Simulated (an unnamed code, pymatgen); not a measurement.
## Powder pattern of Bi₄Mo₃

Space group R-3m (no. 166), a = 3.3560 Å, c = 50.6797 Å.

| site | atom | x | y | z |
| --- | --- | --- | --- | --- |
| 6c | Bi | 0 | 0 | 0.8735 |
| 6c | Bi | 1/3 | 2/3 | 0.9574 |
| 6c | Mo | 2/3 | 1/3 | 0.9151 |
| 3a | Mo | 0 | 0 | 0 |

The structure is made up (other elements in a known structure type) and was relaxed with DFT (r2SCAN) in that symmetry; it need not be stable.

Predict the lines for Cu Kα (mean) X-rays, λ = 1.54184 Å, 10° to 55° (lines of intensity 1 or more), with isotropic B of 0.7 Å² (Bi) and 0.65 Å² (Mo).

```
2θ (°)   d (Å)      I     hkl
10.473  8.4466    4.3     006
15.738  5.6311    1.3     009
21.035  4.2233   29.0  0 0 12
26.379  3.3786    1.1  0 0 15
30.815  2.9016    1.5     101
30.970  2.8875    3.4     012
31.583  2.8328    4.3     104
32.036  2.7938   18.8     015
33.216  2.6972  100.0     107
33.935  2.6417    4.2     018
35.609  2.5212   19.8  1 0 10
36.555  2.4582    4.9  0 1 11
37.259  2.4133    1.4  0 0 21
38.641  2.3301    4.5  1 0 13
39.773  2.2663   25.9  0 1 14
42.199  2.1415    2.1  1 0 16
42.825  2.1117   20.0  0 0 24
43.486  2.0811   36.3  0 1 17
46.194  1.9652    8.9  1 0 19
47.610  1.9100    2.7  0 1 20
54.700  1.6780   29.2     110
```

The strongest lines are 107 at 33.22°, 0 1 17 at 43.49° and 110 at 54.70°. Calculated with pymatgen: kinematic powder X-ray diffraction, neutral independent atoms without anomalous dispersion, Lorentz-polarisation factor of an unpolarised beam without monochromator. In this Laue class inequivalent planes fall at the same angle; a line is named by one strong member, which may differ between radiations.

Intensity goes as |F|² × multiplicity × Lorentz-polarisation factor, with F = Σ f exp(−B s²) × Σ exp 2πi(hx + ky + lz) over the elements, s = sin θ/λ (f in electrons):

| hkl | s (Å⁻¹) | Bi: f·T × phase sum | Mo: f·T × phase sum | abs F | m | LP | I |
| --- | --- | --- | --- | --- | --- | --- | --- |
| 107 | 0.185 | 69.74 × (10.37) | 33.25 × (8.40) | 1002.5 | 6 | 21.7 | 100.0 |
| 1 0 13 | 0.215 | 66.86 × (-2.56) | 31.48 × (-2.55) | 251.0 | 6 | 15.6 | 4.5 |
| 0 0 15 | 0.148 | 73.40 × (0.94) | 35.53 × (2.09) | 143.3 | 2 | 35.6 | 1.1 |

For 107, |F| is 88 % of what all atoms in phase would give; for 0 0 15 it is 12 %.

Q: Which lines appear with neutrons of λ = 1.494 Å between 5° and 55°, and how strong are they (lines of intensity 1 or more; no thermal factor)?

```csv
2θ (°),d (Å),I,hkl
5.069,16.8932,17.9,003
10.147,8.4466,5.3,006
15.246,5.6311,2.4,009
20.376,4.2233,6.6,0 0 12
25.547,3.3786,1.2,0 0 15
30.579,2.8328,2.8,104
31.016,2.7938,4.4,015
32.157,2.6972,100.0,107
32.852,2.6417,2.8,018
34.469,2.5212,23.2,1 0 10
35.382,2.4582,5.1,0 1 11
36.062,2.4133,2.1,0 0 21
37.397,2.3301,5.5,1 0 13
38.490,2.2663,33.0,0 1 14
40.830,2.1415,2.2,1 0 16
41.434,2.1117,25.5,0 0 24
42.071,2.0811,48.4,0 1 17
44.682,1.9652,3.1,1 0 19
46.046,1.9100,3.3,0 1 20
52.868,1.6780,52.5,110
53.149,1.6698,1.2,113
53.984,1.6459,1.4,116
```

The strongest lines are 107 at 32.16°, 110 at 52.87° and 0 1 17 at 42.07°. Calculated with pymatgen: kinematic powder neutron diffraction, constant wavelength, bound coherent scattering lengths of natural elements, Lorentz factor 1/(sin² θ cos θ), nuclear scattering alone. In this Laue class inequivalent planes fall at the same angle; a line is named by one strong member, which may differ between radiations.

Scattering powers: Bi Z = 83, b = 8.532 fm and Mo Z = 42, b = 6.715 fm.

What the underlying runs cost (Bi4Mo3), all on 4 threads of Arm Neoverse V2, shared host:

| program | run | level | atoms | k-mesh | cutoff | wall time |
| --- | --- | --- | --- | --- | --- | --- |
| pymatgen | X-ray powder pattern | – | – | – | – | 1.2 s |
| pymatgen | neutron powder pattern | – | – | – | – | 1.2 s |
| unnamed code | cell relaxation | r2SCAN | 7 | 8×8×8 | 500 eV | 5 min |

[Logs are printed without paths, hosts, clocks, repeated set-up lines and the standing remarks that a program may print on its own settings, such as how far it seeks lower states.]

[A formula made up here can match a known compound.]
